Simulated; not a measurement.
# 6-layer 1T-PbCl2 (AA) in a perpendicular field, part 2 of 3

Wanted: the out-of-plane response of the 6-layer 1T-PbCl2 (AA). A positive field points along +c.

Plane-wave DFT, PBE-D3(BJ), built-in PAW.

So far. Step 2 (Relaxing the slab): The lattice constant a goes from 3.375 to 4.351 Å.

### Step 3. Atoms held, field 0, start network

A sawtooth potential applies the field, turning back in the middle of the vacuum. With the dipole correction the typed value is the field outside the slab. The induced dipole is small, so the SCF threshold is tight.

The cell differs from the one that the last finished run ended in (c 96.766 → 49.450 Å).

The input, input.yaml:

```yaml
crystal:
  lattice:
    - [4.3514262035, 0.0, 0.0]
    - [-2.1757131018, 3.768445635, 0.0]
    - [0.0, 0.0, 49.4501836454]
  atoms:
    - { symbol: Cl, position: [0.6666666667, 0.3333333333, 0.1820013463] }
    - { symbol: Pb, position: [0.0, 0.0, 0.212388137] }
    - { symbol: Cl, position: [0.3333333333, 0.6666666667, 0.2425554151] }
    - { symbol: Cl, position: [0.6666666667, 0.3333333333, 0.2974746183] }
    - { symbol: Pb, position: [0.0, 0.0, 0.327603496] }
    - { symbol: Cl, position: [0.3333333333, 0.6666666667, 0.3577218503] }
    - { symbol: Cl, position: [0.6666666667, 0.3333333333, 0.4124419347] }
    - { symbol: Pb, position: [0.0, 0.0, 0.4425556085] }
    - { symbol: Cl, position: [0.3333333333, 0.6666666667, 0.4726667171] }
    - { symbol: Cl, position: [0.6666666667, 0.3333333333, 0.5273332829] }
    - { symbol: Pb, position: [0.0, 0.0, 0.5574443915] }
    - { symbol: Cl, position: [0.3333333333, 0.6666666667, 0.5875580653] }
    - { symbol: Cl, position: [0.6666666667, 0.3333333333, 0.6422781497] }
    - { symbol: Pb, position: [0.0, 0.0, 0.672396504] }
    - { symbol: Cl, position: [0.3333333333, 0.6666666667, 0.7025253817] }
    - { symbol: Cl, position: [0.6666666667, 0.3333333333, 0.7574445849] }
    - { symbol: Pb, position: [0.0, 0.0, 0.787611863] }
    - { symbol: Cl, position: [0.3333333333, 0.6666666667, 0.8179986537] }
kpoints:
  mp_grid: { grid: [18, 18, 1] }
  band_path:
    path: [[0, 0, 0], [0.5, 0, 0], [0.33333333, 0.33333333, 0], [0, 0, 0]]
    npoints: 16
hamiltonian:
  xc: pbe
  dispersion: d3bj
scf:
  occupations: { method: fermi_dirac, width: 0.02585 }
  convergence: { dr2_threshold: 1.0e-10 }
efield:
  axis: 3
  dipole_correction: true
  ramp_position: 0.97
  ramp_width: 0.06
  amplitude: 0
output:
  dos: { projected: true, e_range: [-6, 5] }
  write_potential: true
  write_density: true
  volumetric_format: npy
  elf: true
```

The run is started by

```console
dft run input.yaml --threads 4 --pin off --max-ram 16384MiB --backend cpu --events-out ev --progress --plain --runs-dir out
```

Numbers of over 12 decimals in the logs are rounded to 6 here.

The log of the run:

```text
[...]
Crystal: 18 atoms, lattice volume = 810.890 Å³
Basis set: ecut = 420 eV, 15927 PW (Γ)
Bands: 102, of which v1, the nominal top of the filled ones, is band 84 counted from 1 (83 counted from 0)
Symmetry: 6 space group operations
k-points: 37 of 324 (time reversal used)
[...]
SCF iter   1: F=—  HF=-84416.531745 eV  |F-HF|=—  |Δ(HF+E_count)|=         —  Δρ=8.59e-4  dr2=1.28e-2  ethr=1.77e-3  p=-0.000 e·Å  D=-8.63e-15 V/Å  ΔV_dip=0.00 eV  dr2_dipole=7.90e-10  V_vac-E_F(+/−)=5.78/5.78 eV  ⟨swp⟩=8.9  Hψ=17519  notcnv=0  defer=11
efield: sawtooth ramp at fractional position 0.9700 (set: `efield.ramp_position`, or a place that a band, a saddle search or an elastic batch's reference lends), width 0.0600; the density the first Hamiltonian is built on has a dipole p = -0.000 e·Å; the dipole correction subtracts the counter field D = -8.63e-15 V/Å, which shifts the + side's vacuum level by +0.00 eV against the − side's; the planar-averaged density in the ramp window peaks in size at 4.9e-6 e/Å³
[...]
SCF iter   2: F=—  HF=-84416.529886 eV  |F-HF|=—  |Δ(HF+E_count)|=   1.86e-3  Δρ=3.20e-4  dr2=1.17e-3  ethr=7.61e-6  p=0.000 e·Å  D=4.31e-6 V/Å  ΔV_dip=-0.00 eV  dr2_dipole=5.70e-10  V_vac-E_F(+/−)=5.73/5.73 eV  ⟨swp⟩=2.1  Hψ=7626  notcnv=0  defer=311
[...]
SCF iter  10: F=-84416.530923 eV  HF=-84416.530923 eV  |F-HF|=1.16e-10  |Δ(HF+E_count)|=  1.31e-10  Δρ=3.60e-8  dr2=1.46e-11  ethr=1.00e-12  p=-0.000 e·Å  D=-1.59e-8 V/Å  ΔV_dip=0.00 eV  dr2_dipole=1.03e-14  V_vac-E_F(+/−)=5.75/5.75 eV  ⟨swp⟩=8.4  Hψ=12920  notcnv=0
SCF 1 converged in 10 iterations: F = -84416.530923 eV  dr2 = 1.46e-11
[...]
NSCF: frozen V_eff on 49 k-points
efield: sawtooth ramp at fractional position 0.9700 (kept from the solve that this one continues, or follows in the run), width 0.0600; the density the first Hamiltonian is built on has a dipole p = -0.000 e·Å; the dipole correction subtracts the counter field D = -1.59e-8 V/Å, which shifts the + side's vacuum level by +0.00 eV against the − side's; the planar-averaged density in the ramp window peaks in size at 4.2e-7 e/Å³
[...]
SCF converged after 10 iterations
Free energy (F): -84416.530923 eV
[...]
Internal energy: -84416.530923 eV  (E = F + TS)
E sigma→0 (E₀):  -84416.530923 eV
Fermi energy:    1.338822 eV
Dipole field:    D = 0.000000 V/Å  (p = 0.000000 e·Å, saw-weighted, corrected)
Work function:   Φ+ = 5.7451 eV   Φ− = 5.7451 eV
Levels:          The Fermi level and band energies are counted from a zero that moves with the ramp; work functions are not
[...]
--- Band table (eV; the first three rows and the last of 37) ---
  k-point 0: bands = [... 80 lower, -0.6892, -0.5651, -0.4640, -0.3969, 2.7057, 2.7507, 2.8155, 2.8889, ... 14 higher]
  k-point 1: bands = [... 80 lower, -0.6730, -0.5603, -0.4721, -0.4148, 2.7784, 2.8215, 2.8836, 2.9545, ... 14 higher]
  k-point 2: bands = [... 80 lower, -0.6301, -0.5531, -0.4938, -0.4553, 2.9677, 3.0083, 3.0666, 3.1335, ... 14 higher]
  k-point 36: bands = [... 80 lower, -0.2998, -0.2022, -0.1201, -0.0645, 4.7148, 4.7148, 4.7675, 4.7675, ... 14 higher]
```

Elapsed: 4.2 min, on 4 threads of Arm Neoverse V1, shared host; peak memory 4.2 GiB; 17 min of CPU time.

Numbers from this step:

```yaml
dipole_along_the_normal: 2.33e-7 e·Å
gap_along_the_path: 2.770 eV
smallest_direct_gap_along_the_path: 3.103 eV
ionisation_energy_upper_face: 7.148 eV
electron_affinity_upper_face: 4.378 eV
gap_the_smaller_of_path_and_mesh: 2.770 eV
```

Running mean over a fixed 2.6 Å (it still follows the layers) of the planar mean; the ramp of the sawtooth is left out. Electron's electrostatic potential energy less the Fermi level against z:

```
z (Å)  electron's electrostatic potential energy less the Fermi level (eV)
    4                                                                 5.75
    5                                                                 5.74
    6                                                                 5.73
    7                                                                 5.41
    8                                                                 2.68
    9                                                                -1.05
   10                                                                -4.32
   11                                                                -4.35
   12                                                                -1.13
   13                                                                 1.82
   14                                                                 1.35
   15                                                                -2.41
   16                                                                -4.44
   17                                                                -3.85
   18                                                                0.125
   19                                                                 1.96
   20                                                                0.430
   21                                                                -3.61
   22                                                                -4.44
   23                                                                -2.76
   24                                                                 1.13
   25                                                                 1.85
   26                                                               -0.837
   27                                                                -4.29
   28                                                                -4.41
   29                                                                -1.40
   30                                                                 1.72
   31                                                                 1.44
   32                                                                -2.20
   33                                                                -4.44
   34                                                                -3.97
   35                                                              -0.0691
   36                                                                 1.99
   37                                                                0.650
   38                                                                -3.39
   39                                                                -4.39
   40                                                                -2.98
   41                                                                 1.19
   42                                                                 4.49
   43                                                                 5.69
   44                                                                 5.74
   45                                                                 5.74
```

The density of states has structure finer than the step of the table below, so its rows give means over 0.2 eV, whole bins alone (the curve runs from -6 to 3.04 eV). Peaks (eV: height): -2.91: 55.9, -2.86: 51.4, -2.80: 44.8, -2.72: 45.1, -2.61: 46.4, -1.73: 53.9, -1.67: 47.9.

Table of density of states by energy, zero at the Fermi level of the run, which the smearing sets inside the gap; means over each step:

```
energy (eV)  density of states (states/eV a cell)
       -5.0                                     0
       -4.8                                 0.263
       -4.6                                  6.87
       -4.4                                  15.2
       -4.2                                  21.3
       -4.0                                  26.1
       -3.8                                  25.1
       -3.6                                  24.6
       -3.4                                  29.3
       -3.2                                  23.7
       -3.0                                  30.7
       -2.8                                  42.1
       -2.6                                  34.2
       -2.4                                  22.3
       -2.2                                  1.20
       -2.0                                  8.65
       -1.8                                  35.1
       -1.6                                  17.5
       -1.4                                 0.989
       -1.2                                     0
       -1.0                                     0
       -0.8                                     0
       -0.6                                     0
       -0.4                                     0
       -0.2                                     0
        0.0                                     0
        0.2                                     0
        0.4                                     0
        0.6                                     0
        0.8                                     0
        1.0                                     0
        1.2                                     0
        1.4                                 0.323
        1.6                                  1.50
        1.8                                  2.60
        2.0                                  3.56
        2.2                                  6.95
        2.4                                  13.9
        2.6                                  12.5
        2.8                                  8.96
```

Projected DOS per atom over height of the atomic layer and energy from the Fermi level. Layers: Cl Pb Cl Cl Pb Cl Cl Pb Cl Cl Pb Cl Cl Pb Cl Cl Pb Cl from below.

Values in states/eV, 12 rows by 16 columns, each cell a mean:
```
0.34 1.28 0.18 0.77 0.77 0.18 1.21 0.33 0.33 1.21 0.18 0.77 0.77 0.18 1.28 0.34
0.10 0.45 0.05 0.29 0.29 0.05 0.47 0.11 0.11 0.47 0.05 0.29 0.29 0.05 0.45 0.10
0.00 0.02 0.00 0.01 0.01 0.00 0.02 0.00 0.00 0.02 0.00 0.01 0.01 0.00 0.02 0.00
0.00 0.00 0.00 0.00 0.00 0.00 0.00 0.00 0.00 0.00 0.00 0.00 0.00 0.00 0.00 0.00
0.00 0.00 0.00 0.00 0.00 0.00 0.00 0.00 0.00 0.00 0.00 0.00 0.00 0.00 0.00 0.00
0.00 0.00 0.01 0.01 0.01 0.01 0.01 0.01 0.01 0.01 0.01 0.01 0.01 0.01 0.00 0.00
0.97 0.60 1.08 0.79 0.80 1.06 0.59 1.00 1.00 0.59 1.06 0.80 0.79 1.08 0.60 0.97
2.49 0.60 2.41 1.36 1.37 2.37 0.60 2.11 2.11 0.60 2.37 1.37 1.36 2.41 0.60 2.49
1.67 0.77 1.86 1.26 1.25 1.93 0.76 1.77 1.77 0.76 1.93 1.25 1.26 1.86 0.77 1.67
1.22 0.92 1.50 1.11 1.11 1.44 0.87 1.36 1.36 0.87 1.44 1.11 1.11 1.50 0.92 1.22
0.05 0.06 0.11 0.14 0.14 0.16 0.12 0.15 0.15 0.12 0.16 0.14 0.14 0.11 0.06 0.05
0.00 0.00 0.00 0.00 0.00 0.00 0.00 0.00 0.00 0.00 0.00 0.00 0.00 0.00 0.00 0.00
```
Columns: height of the atomic layer (Å) from 9 to 40.5 (not evenly spaced); rows upwards: energy from the Fermi level (eV) from -5.96 to 3.04.

Electronic bands along the path, in eV, zero at the Fermi level of the run, which the smearing sets inside the gap:

```
  point  band 81  band 82  band 83  band 84  band 85  band 86  band 87  band 88
      Γ    -2.03    -1.90    -1.80    -1.74     1.37     1.41     1.48     1.55
halfway    -1.87    -1.78    -1.71    -1.66     2.09     2.13     2.21     2.29
      M    -1.84    -1.81    -1.79    -1.75     2.37     2.38     2.39     2.41
halfway    -1.71    -1.68    -1.64    -1.61     2.77     2.78     2.80     2.83
      K    -1.64    -1.54    -1.46    -1.40     3.38     3.38     3.43     3.43
halfway    -1.78    -1.75    -1.73    -1.71     2.45     2.50     2.57     2.64
      Γ    -2.03    -1.90    -1.80    -1.74     1.37     1.41     1.48     1.55
```

Electrostatic potential energy in the ca plane at fractional y = 0.000, with atoms of Pb within 0.2 Å of it. With pseudopotentials it is smooth inside the atoms' cores, unlike the true potential.

Ten even steps from '0' (-38 eV) to '9' (7 eV), each cell a mean:
```
99999999999999999999861020068999999984011037
99999999999999999999974000478999999987200268
99999999999999999999988656889999999998766789
99999999999999999999999888999999999999888899
99999999999999999999999999999999999999999999
99999999999999999999999999999999999999999999
99999999999999999999999999999999999999999999
99999999999999999999998878899999999998888889
99999999999999999999986323689999999987522578
99999999999999999999872000278999999985000048
99999999999999999999860131058999999973022027
```
Columns run along c (16.0 Å, from fractional 0.04 to 0.36 of the cell; values clipped at the 3rd and 97th percentile), rows up along a (4.4 Å). Atoms in or near the plane, at fractional coordinates: Pb at (0.21, 0.00), Pb at (0.33, 0.00).

ELF in the ca plane at fractional y = 0.000, with atoms of Pb within 0.2 Å of it. It is the smooth field of the valence electrons, not physical close to the nuclei.

Ten even steps from '0' (0.00) to '9' (0.69), each cell a mean:
```
00000000000000000000255201553000000146400364
00000000000000000000135545531000000024655652
00000000000000000122113454311210001212355421
00000000000000001356632121235630015652111124
00000000000000013589974101479851027986200258
00000000000000013689985101489961027997300269
00000000000000012478862111258750026874111147
00000000000000001234322333223420013322233222
00000000000000000001124666421000000113566531
00000000000000000000246423642000000135522553
00000000000000000000355100553000000146300264
```
Columns run along c (16.0 Å, from fractional 0.04 to 0.36 of the cell), rows up along a (4.4 Å). Atoms in or near the plane, at fractional coordinates: Pb at (0.21, 0.00), Pb at (0.33, 0.00).

Valence density in the ca plane at fractional y = 0.000, with atoms of Pb within 0.2 Å of it. It is the smooth field of the valence electrons, not physical close to the nuclei.

Values in units of 1e0 e/Å³, 6 rows by 16 columns, each cell a mean:
```
0.0 0.0 0.0 0.0 0.0 0.0 0.0 0.1 3.0 2.3 0.1 0.0 0.0 0.5 4.1 0.9
0.0 0.0 0.0 0.0 0.0 0.0 0.0 0.1 0.3 0.3 0.1 0.0 0.0 0.1 0.4 0.2
0.0 0.0 0.0 0.0 0.0 0.0 0.1 0.2 0.1 0.1 0.2 0.0 0.1 0.1 0.1 0.1
0.0 0.0 0.0 0.0 0.0 0.0 0.0 0.1 0.1 0.1 0.1 0.0 0.1 0.1 0.1 0.1
0.0 0.0 0.0 0.0 0.0 0.0 0.0 0.1 0.7 0.5 0.1 0.0 0.0 0.2 0.8 0.3
0.0 0.0 0.0 0.0 0.0 0.0 0.0 0.2 4.2 3.2 0.1 0.0 0.0 0.7 5.8 1.1
```
Columns run along c (16.0 Å, from fractional 0.04 to 0.36 of the cell), rows up along a (4.4 Å). Atoms in or near the plane, at fractional coordinates: Pb at (0.21, 0.00), Pb at (0.33, 0.00).

The gap is 2.77 eV, with the valence edge 7.15 eV and the conduction edge 4.38 eV under the upper vacuum level. Spin-orbit coupling, left out in this run, matters for the bands of elements this heavy.

### Step 4. Single point, field 0.1 V/Å

input.yaml: that of step 3 with these lines changed.

```diff
@@ -40,5 +40,4 @@
   ramp_width: 0.06
-  amplitude: 0
+  amplitude: 0.1
 output:
-  dos: { projected: true, e_range: [-6, 5] }
   write_potential: true
@@ -46,2 +45 @@
   volumetric_format: npy
-  elf: true
```

The log of the run:

```text
[...]
Crystal: 18 atoms, lattice volume = 810.890 Å³
Basis set: ecut = 420 eV, 15927 PW (Γ)
Bands: 102, of which v1, the nominal top of the filled ones, is band 84 counted from 1 (83 counted from 0)
Symmetry: 6 space group operations
k-points: 37 of 324 (time reversal used)
[...]
k-point 0: bands = [... 80 lower, -0.6819, -0.5726, -0.3793, -0.1387, 2.3660, 2.5843, 2.7679, 2.9468, ... 14 higher]
  k-point 1: bands = [... 80 lower, -0.6666, -0.5550, -0.3727, -0.1425, 2.4373, 2.6514, 2.8345, 3.0134, ... 14 higher]
  k-point 2: bands = [... 80 lower, -0.6521, -0.5044, -0.3410, -0.1426, 2.6262, 2.8319, 3.0140, 3.1929, ... 14 higher]
  k-point 36: bands = [... 80 lower, -0.3494, -0.1685, 0.0202, 0.2470, 4.3821, 4.3948, 4.5637, 4.6260, ... 14 higher]
[key lines of the parts left out:]
SCF converged after 12 iterations
Free energy (F): -84416.541571 eV
Fermi energy:    1.329648 eV
Dipole field:    D = 0.047524 V/Å  (p = 0.212966 e·Å, saw-weighted, corrected)
```

Wall time 4.6 min (4 threads); peak memory 4 GiB.

The dipole is 0.213 e·Å, and the gap 2.119 eV.

### Step 5. Atoms held, field -0.1 V/Å

input.yaml: that of step 4 with these lines changed.

```diff
@@ -40,3 +40,3 @@
   ramp_width: 0.06
-  amplitude: 0.1
+  amplitude: -0.1
 output:
```

The log of the run:

```text
[...]
Crystal: 18 atoms, lattice volume = 810.890 Å³
Basis set: ecut = 420 eV, 15927 PW (Γ)
Bands: 102, of which v1, the nominal top of the filled ones, is band 84 counted from 1 (83 counted from 0)
Symmetry: 6 space group operations
k-points: 37 of 324 (time reversal used)
[...]
k-point 0: bands = [... 80 lower, -0.6819, -0.5726, -0.3793, -0.1387, 2.3660, 2.5843, 2.7679, 2.9468, ... 14 higher]
  k-point 1: bands = [... 80 lower, -0.6666, -0.5550, -0.3727, -0.1425, 2.4373, 2.6514, 2.8345, 3.0134, ... 14 higher]
  k-point 2: bands = [... 80 lower, -0.6521, -0.5044, -0.3410, -0.1426, 2.6262, 2.8319, 3.0140, 3.1929, ... 14 higher]
  k-point 36: bands = [... 80 lower, -0.3494, -0.1685, 0.0202, 0.2470, 4.3821, 4.3948, 4.5637, 4.6260, ... 14 higher]
[key lines of the parts left out:]
SCF converged after 12 iterations
Free energy (F): -84416.541571 eV
Fermi energy:    1.329649 eV
Dipole field:    D = -0.047524 V/Å  (p = -0.212965 e·Å, saw-weighted, corrected)
```

Wall time 4.6 min (4 threads); peak memory 4 GiB; 18 min of CPU time.

The dipole is -0.213 e·Å, and the gap 2.119 eV.

### Step 6. Single point, field 0.2 V/Å

input.yaml: that of step 5 with these lines changed.

```diff
@@ -40,3 +40,3 @@
   ramp_width: 0.06
-  amplitude: -0.1
+  amplitude: 0.2
 output:
```

The log of the run:

```text
[...]
Crystal: 18 atoms, lattice volume = 810.890 Å³
Basis set: ecut = 420 eV, 15927 PW (Γ)
Bands: 102, of which v1, the nominal top of the filled ones, is band 84 counted from 1 (83 counted from 0)
Symmetry: 6 space group operations
k-points: 37 of 324 (time reversal used)
[...]
k-point 0: bands = [... 80 lower, -0.5816, -0.2927, -0.1347, 0.2321, 1.9334, 2.3206, 2.6786, 3.0350, ... 14 higher]
  k-point 1: bands = [... 80 lower, -0.5595, -0.2936, -0.1088, 0.2396, 2.0040, 2.3871, 2.7451, 3.1014, ... 14 higher]
  k-point 2: bands = [... 80 lower, -0.4784, -0.3016, -0.0520, 0.2703, 2.1921, 2.5664, 2.9241, 3.2804, ... 14 higher]
  k-point 36: bands = [... 80 lower, -0.3551, -0.0806, 0.2786, 0.6683, 3.9554, 3.9690, 4.1319, 4.3665, ... 14 higher]
[key lines of the parts left out:]
SCF converged after 13 iterations
Free energy (F): -84416.573519 eV
Fermi energy:    1.326207 eV
Dipole field:    D = 0.095063 V/Å  (p = 0.426002 e·Å, saw-weighted, corrected)
```

The job ended after 4.7 min (4 threads; peak memory 4 GiB; 19 min of CPU time).

The dipole is 0.426 e·Å, and the gap 1.265 eV.

[end of part 2 of 3]

[Logs are printed without paths, hosts, clocks, repeated set-up lines and the standing remarks that a program may print on its own settings, such as how far it seeks lower states.]

[Hosts, paths, dates, database ids (printed as entryN), source tags and the programs' standing remarks are cut or masked in the printed files.]

[Maps of the electrostatic potential energy from the program leave out the sawtooth potential of an applied field or a dipole correction, so their vacuum need not be flat; planar profiles and work functions include it.]
